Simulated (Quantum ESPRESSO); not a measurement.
# How biaxial strain moves the moments of FeCo

Aim: follow moments and order energies of FeCo with biaxial strain.

Calculated with Quantum ESPRESSO 7.5; PBE; plane waves with GBRV 1.5 PBE potentials, no spin-orbit coupling.

**1. The starting structure**

It takes space group Pm-3m (No. 221, cubic). The conventional cell has a = 2.857 Å, b = 2.857 Å, c = 2.857 Å, α = 90.00°, β = 90.00°, γ = 90.00°. Nearest to Fe lie 8 Co at 2.47 Å. Nearest to Co lie 8 Fe at 2.47 Å. Farther neighbours are not listed.

The lattice constants were typed from memory of published values and not checked against a source.

**2. Biaxial 0.94, ferro ++**

Lengths in the Cartesian xy plane scale by the factor; z is kept. Atoms keep their fractional places. Seeded atoms are those given a starting moment.

The input, pw.in:

```
&CONTROL
  calculation = 'scf'
  prefix = 'pwscf'
  outdir = './tmp'
  pseudo_dir = './pseudo'
  disk_io = 'nowf'
  tprnfor = .true.
  tstress = .true.
/
&SYSTEM
  ibrav = 0
  celldm(1) = 8
  nat = 2
  ntyp = 2
  ecutwfc = 40
  ecutrho = 280
  nbnd = 26
  occupations = 'smearing'
  smearing = 'fd'
  degauss = 0.00367493
  nspin = 2
  starting_magnetization(1) = 0.175
  starting_magnetization(2) = 0.1176
/
&ELECTRONS
  conv_thr = 4d-09
  electron_maxstep = 150
  mixing_beta = 0.3
/
ATOMIC_SPECIES
Fe     55.8450 fe_pbe_v1.5.uspp.F.UPF
Co     58.9332 co_pbe_v1.2.uspp.F.UPF
CELL_PARAMETERS alat
   0.6343763357216    0.0000000000000    0.0000000000000
   0.0000000000000    0.6343763357216    0.0000000000000
   0.0000000000000    0.0000000000000    0.6748684422570
ATOMIC_POSITIONS crystal
Fe      0.0000000000    0.0000000000    0.0000000000
Co      0.5000000000    0.5000000000    0.5000000000
K_POINTS automatic
14 14 14 0 0 0
```

Launch:

```bash
$ OMP_NUM_THREADS=1 mpirun -n 4 pw.x -nk 4 -in pw.in > pw.out
```

The log of the run:

```text
Program PWSCF v.7.5 starts

     Message from routine setup:
     using ibrav=0 with symmetry is DISCOURAGED, use correct ibrav instead

     K-points division:     npool     =       4
     Subspace diagonalization in iterative solution of the eigenvalue problem:

     bravais-lattice index     =            0
     lattice parameter (alat)  =       8.0000  a.u.
     unit-cell volume          =     139.0539 (a.u.)^3
     number of atoms/cell      =            2
     number of atomic types    =            2
     number of electrons       =        33.00
     number of Kohn-Sham states=           26
     kinetic-energy cutoff     =      40.0000  Ry
     charge density cutoff     =     280.0000  Ry
     scf convergence threshold =      4.0E-09
     mixing beta               =       0.3000
     number of iterations used =            8  plain     mixing
     Exchange-correlation= SLA  PW   PBE  PBE
                           (   1   4   3   4   0   0   0)

     celldm(1)=   8.000000  celldm(2)=   0.000000  celldm(3)=   0.000000
     celldm(4)=   0.000000  celldm(5)=   0.000000  celldm(6)=   0.000000

     crystal axes: (cart. coord. in units of alat)
               a(1) = (   0.634376   0.000000   0.000000 )
               a(2) = (   0.000000   0.634376   0.000000 )
               a(3) = (   0.000000   0.000000   0.674868 )

     reciprocal axes: (cart. coord. in units 2 pi/alat)
               b(1) = (  1.576351  0.000000  0.000000 )
               b(2) = (  0.000000  1.576351  0.000000 )
               b(3) = (  0.000000  0.000000  1.481770 )

     PseudoPot. # 1 for Fe read from file:
     fe_pbe_v1.5.uspp.F.UPF
     Pseudo is Ultrasoft + core correction, Zval = 16.0

     PseudoPot. # 2 for Co read from file:
     co_pbe_v1.2.uspp.F.UPF
     Pseudo is Ultrasoft + core correction, Zval = 17.0

     atomic species   valence    mass     pseudopotential
     Fe               16.00    55.84500     Fe( 1.00)
     Co               17.00    58.93320     Co( 1.00)

     Starting magnetic structure
     atomic species   magnetization
     Fe              0.175
     Co              0.118

     16 Sym. Ops., with inversion, found

   Cartesian axes

     site n.     atom                  positions (alat units)
         1        Fe     tau(   1) = (   0.0000000   0.0000000   0.0000000  )
         2        Co     tau(   2) = (   0.3171882   0.3171882   0.3374342  )

     number of k points=   288  Fermi-Dirac smearing, width (Ry)=  0.0037

     Number of k-points >= 100: set verbosity='high' to print them.

     Dense  grid:    11021 G-vectors     FFT dimensions: (  27,  27,  30)

     Smooth grid:     4737 G-vectors     FFT dimensions: (  24,  24,  24)

     Check: negative core charge=   -0.000064
     Generating pointlists ...
     new r_m :   0.2315 (alat units)  1.8524 (a.u.) for type    1
     new r_m :   0.2315 (alat units)  1.8524 (a.u.) for type    2

     Initial potential from superposition of free atoms

     starting charge      31.0000, renormalised to      33.0000
     Starting wfcs are   26 randomized atomic wfcs

     Self-consistent Calculation

     iteration #  1     ecut=    40.00 Ry     beta= 0.30
     Davidson diagonalization with overlap
     ethr =  1.00E-02,  avg # of iterations =  3.5

     total energy              =    -541.59378099 Ry
     estimated scf accuracy    <      22.12064903 Ry

     total magnetization       =     1.30 Bohr mag/cell
     absolute magnetization    =     1.33 Bohr mag/cell

     iteration #  2     ecut=    40.00 Ry     beta= 0.30
     Davidson diagonalization with overlap
     ethr =  1.00E-02,  avg # of iterations =  2.8

     total energy              =    -547.36784567 Ry
     estimated scf accuracy    <      33.11154759 Ry

     total magnetization       =     0.75 Bohr mag/cell
     absolute magnetization    =     0.77 Bohr mag/cell

     [... further iterations left out ...]

     iteration # 21     ecut=    40.00 Ry     beta= 0.30
     Davidson diagonalization with overlap
     ethr =  6.57E-11,  avg # of iterations =  2.0

     total energy              =    -548.83117828 Ry
     estimated scf accuracy    <          8.9E-09 Ry

     total magnetization       =     4.36 Bohr mag/cell
     absolute magnetization    =     4.60 Bohr mag/cell

     iteration # 22     ecut=    40.00 Ry     beta= 0.30
     Davidson diagonalization with overlap
     ethr =  2.70E-11,  avg # of iterations =  1.1

     Magnetic moment per site  (integrated on atomic sphere of radius R)
     atom   1 (R=0.232)  charge= 14.2681  magn=  2.6446
     atom   2 (R=0.232)  charge= 15.4401  magn=  1.8035

     End of self-consistent calculation

     Number of k-points >= 100: set verbosity='high' to print the bands.

     the Fermi energy is    20.5962 ev

!    total energy              =    -548.83117829 Ry
     estimated scf accuracy    <          1.7E-09 Ry
     smearing contrib. (-TS)   =      -0.00096919 Ry
     internal energy E=F+TS    =    -548.83020909 Ry

     The total energy is F=E-TS. E is the sum of the following terms:
     one-electron contribution =    -253.57611807 Ry
     hartree contribution      =     149.49615588 Ry
     xc contribution           =     -62.08897771 Ry
     ewald contribution        =    -382.66126920 Ry

     total magnetization       =     4.36 Bohr mag/cell
     absolute magnetization    =     4.60 Bohr mag/cell

     convergence has been achieved in  22 iterations

     Forces acting on atoms (cartesian axes, Ry/au):

     atom    1 type  1   force =     0.00000000    0.00000000    0.00000000
     atom    2 type  2   force =     0.00000000    0.00000000    0.00000000

     Total force =     0.000000     Total SCF correction =     0.000000

     Computing stress (Cartesian axis) and pressure

          total   stress  (Ry/bohr**3)                   (kbar)     P=      275.61
   0.00202937   0.00000000   0.00000000          298.53        0.00        0.00
   0.00000000   0.00202937   0.00000000            0.00      298.53        0.00
   0.00000000   0.00000000   0.00156194            0.00        0.00      229.77

=------------------------------------------------------------------------------=
   JOB DONE.
=------------------------------------------------------------------------------=
```

Run time: 26 s. Hardware: 4 MPI ranks of AMD EPYC 9B45 (Zen 5), shared host; peak memory 0.4 GiB.

Spin moment in the atom's sphere by atom:

```csv
atom,spin moment in the atom's sphere (μB)
Fe1,2.64
Co2,1.80
```

This step gave:

| Property | Result |
| --- | --- |
| smearing term TS | 0.01319 eV |
| pressure | 27.56 GPa |
| magnetization | 4.362 μB |
| absolute magnetization | 4.596 μB |
| final state | ferromagnetic |

**3. Biaxial 0.94, no spin polarisation**

Edit pw.in of step 2 so:

```diff
@@ -16,3 +16,3 @@
   ecutrho = 280
-  nbnd = 26
+  nbnd = 24
   occupations = 'smearing'
@@ -20,5 +20,2 @@
   degauss = 0.00367493
-  nspin = 2
-  starting_magnetization(1) = 0.175
-  starting_magnetization(2) = 0.1176
 /
```

The log of the run:

```text
     [... lines left out ...]
Program PWSCF v.7.5 starts
     [... lines left out ...]
     number of atoms/cell      =            2
     [... lines left out ...]
     number of electrons       =        33.00
     number of Kohn-Sham states=           24
     kinetic-energy cutoff     =      40.0000  Ry
     charge density cutoff     =     280.0000  Ry
     scf convergence threshold =      4.0E-09
     [... lines left out ...]
     16 Sym. Ops., with inversion, found
     [... lines left out ...]
     number of k points=   288  Fermi-Dirac smearing, width (Ry)=  0.0037
     [... lines left out ...]
     iteration # 20     ecut=    40.00 Ry     beta= 0.30
     [... lines left out ...]
     the Fermi energy is    20.0420 ev
!    total energy              =    -548.76492475 Ry
     estimated scf accuracy    <          4.7E-10 Ry
     smearing contrib. (-TS)   =      -0.00417788 Ry
     [... lines left out ...]
     convergence has been achieved in  20 iterations
     [... lines left out ...]
     Total force =     0.000000     Total SCF correction =     0.000000
     [... lines left out ...]
          total   stress  (Ry/bohr**3)                   (kbar)     P=       49.57
     [... lines left out ...]
```

It took 12 s on 4 MPI ranks; peak memory 0.32 GiB; 47 s of CPU time.

Read from the output:

* smearing term TS: 0.05684 eV
* pressure: 4.957 GPa
* final state: non-magnetic (no spin polarisation)

**4. Biaxial 1.06, ferro ++**

Edit pw.in of step 3 so:

```diff
@@ -16,3 +16,3 @@
   ecutrho = 280
-  nbnd = 24
+  nbnd = 26
   occupations = 'smearing'
@@ -20,2 +20,5 @@
   degauss = 0.00367493
+  nspin = 2
+  starting_magnetization(1) = 0.175
+  starting_magnetization(2) = 0.1176
 /
@@ -30,4 +33,4 @@
 CELL_PARAMETERS alat
-   0.6343763357216    0.0000000000000    0.0000000000000
-   0.0000000000000    0.6343763357216    0.0000000000000
+   0.7153605487924    0.0000000000000    0.0000000000000
+   0.0000000000000    0.7153605487924    0.0000000000000
    0.0000000000000    0.0000000000000    0.6748684422570
```

The log of the run:

```text
     [... lines left out ...]
Program PWSCF v.7.5 starts
     [... lines left out ...]
     number of atoms/cell      =            2
     [... lines left out ...]
     number of electrons       =        33.00
     number of Kohn-Sham states=           26
     kinetic-energy cutoff     =      40.0000  Ry
     charge density cutoff     =     280.0000  Ry
     scf convergence threshold =      4.0E-09
     [... lines left out ...]
     16 Sym. Ops., with inversion, found
     [... lines left out ...]
     number of k points=   288  Fermi-Dirac smearing, width (Ry)=  0.0037
     [... lines left out ...]
     iteration # 25     ecut=    40.00 Ry     beta= 0.30
     [... lines left out ...]
     Magnetic moment per site  (integrated on atomic sphere of radius R)
     atom   1 (R=0.251)  charge= 14.4358  magn=  2.9939
     atom   2 (R=0.251)  charge= 15.6360  magn=  1.9163
     [... lines left out ...]
     the Fermi energy is    15.4712 ev
!    total energy              =    -548.83049555 Ry
     estimated scf accuracy    <          3.1E-09 Ry
     smearing contrib. (-TS)   =      -0.00063709 Ry
     [... lines left out ...]
     total magnetization       =     4.76 Bohr mag/cell
     absolute magnetization    =     5.11 Bohr mag/cell
     convergence has been achieved in  25 iterations
     [... lines left out ...]
     Total force =     0.000000     Total SCF correction =     0.000000
     [... lines left out ...]
          total   stress  (Ry/bohr**3)                   (kbar)     P=     -180.22
     [... lines left out ...]
```

It took 34 s on 4 MPI ranks; peak memory 0.46 GiB.

Numbers from this step:

```
smearing term TS       : 0.008668 eV
pressure               : -18.02 GPa
magnetization          : 4.756 μB
absolute magnetization : 5.114 μB
final state            : ferromagnetic
largest moment         : 2.994 μB
```

**5. Trends**

The runs not shown differ from these in the moved quantity alone.

States, by row:

```csv
biaxial,ferro ++,no spin polarisation
0.94,ferromagnetic,non-magnetic
0.955,ferromagnetic,non-magnetic
0.97,ferromagnetic,non-magnetic
0.985,ferromagnetic,non-magnetic
1,ferromagnetic,non-magnetic
1.015,ferromagnetic,non-magnetic
1.03,ferromagnetic,non-magnetic
1.045,ferromagnetic,non-magnetic
1.06,ferromagnetic,non-magnetic
```

The largest site moment, ferro ++ by biaxial:

```csv
biaxial (factor),"largest site moment, ferro ++ (μB)"
0.9400,2.64
0.9550,2.72
0.9700,2.77
0.9850,2.80
1.0000,2.84
1.0150,2.88
1.0300,2.92
1.0450,2.96
1.0600,2.99
```

Table of energy less that of the parallel start, no spin polarisation by biaxial:

```csv
biaxial (factor),"energy less that of the parallel start, no spin polarisation (meV a seeded atom)"
0.9400,451
0.9550,511
0.9700,566
0.9850,615
1.0000,657
1.0150,695
1.0300,728
1.0450,758
1.0600,786
```

Energy over the lowest against biaxial; values in meV an atom:

```csv
biaxial (factor),ferro ++,no spin polarisation
0.9400,105,556
0.9550,53.1,565
0.9700,18.9,585
0.9850,1.71,617
1.0000,0,657
1.0150,11.6,706
1.0300,34.6,763
1.0450,67.7,826
1.0600,110,896
```

**6. Outcome**

| Property | Result |
| --- | --- |
| moment, parallel start | 2.64 to 2.99 μB |
| states met from these starts | ferromagnetic |

In words: The moment of the parallel start goes from 2.64 μB at 0.94 to 2.99 μB at 1.06. The net moment of the cell goes from 4.36 to 4.76 μB. The radius of the spheres follows the nearest distance, so part of the change of the site moments is the spheres'. Only a parallel start was run beside the spinless one, so opposed or spiral orders, which may lie lower, are not probed.

[Logs and program files are shortened in this print: banners, set-up blocks, solver, clock and traceback lines can be left out without a mark of their own.]

[Logs are printed without paths, hosts, clocks, repeated set-up lines and the standing remarks that a program may print on its own settings, such as how far it seeks lower states.]

[Hosts, paths, dates, database ids (printed as entryN), source tags and the programs' standing remarks are cut or masked in the printed files.]

[Where a cell is said to come from a database of computed structures, the database is the Materials Project.]
